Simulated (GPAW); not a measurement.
Entries from a set of simulations; values are calculated unless marked as measured.

```
CO/Ag(111) in an electric field
1.0
     2.89207    0.00000    0.00000
     1.44603    2.50460    0.00000
     0.00000    0.00000   23.69187
Ag C O
4 1 1
Direct
  0.00000 0.00000 0.29546
  0.33333 0.33333 0.39513
  0.66667 0.66667 0.49612
  0.00000 0.00000 0.59659
  0.33333 0.33333 0.68809
  0.33333 0.33333 0.73664
# method: GPAW, PAW setups; slab in vacuum (and 1 further level or step)
# program: GPAW 26.7.0
# settings of one run: mode pw, cutoff 500 eV, PBE, k mesh (12, 12), fermi-dirac smearing, smearing width 0.1 eV, nbands 140, dipole on, probe 4.8 Å
# cost: 9 runs, 3.4 h in all on 1 thread of Arm Neoverse N1, shared host (the runs of this entry)
# notes: The in-plane lattice was kept as typed, which isn’t the functional’s own and leaves some strain; spin-orbit coupling and temperature are left out.
# work function, upper and lower face: 5.265 and 4.511 eV
# dipole along the normal: -0.0301 e Å
# induced dipole per field: 0.500 e Å per V/Å
# out-of-plane polarisability per area, α/(ε0 A): 12.5 Å
```

[Logs are printed without paths, hosts, clocks, repeated set-up lines and the standing remarks that a program may print on its own settings, such as how far it seeks lower states.]

[Hosts, paths, dates, database ids (printed as entryN), source tags and the programs' standing remarks are cut or masked in the printed files.]
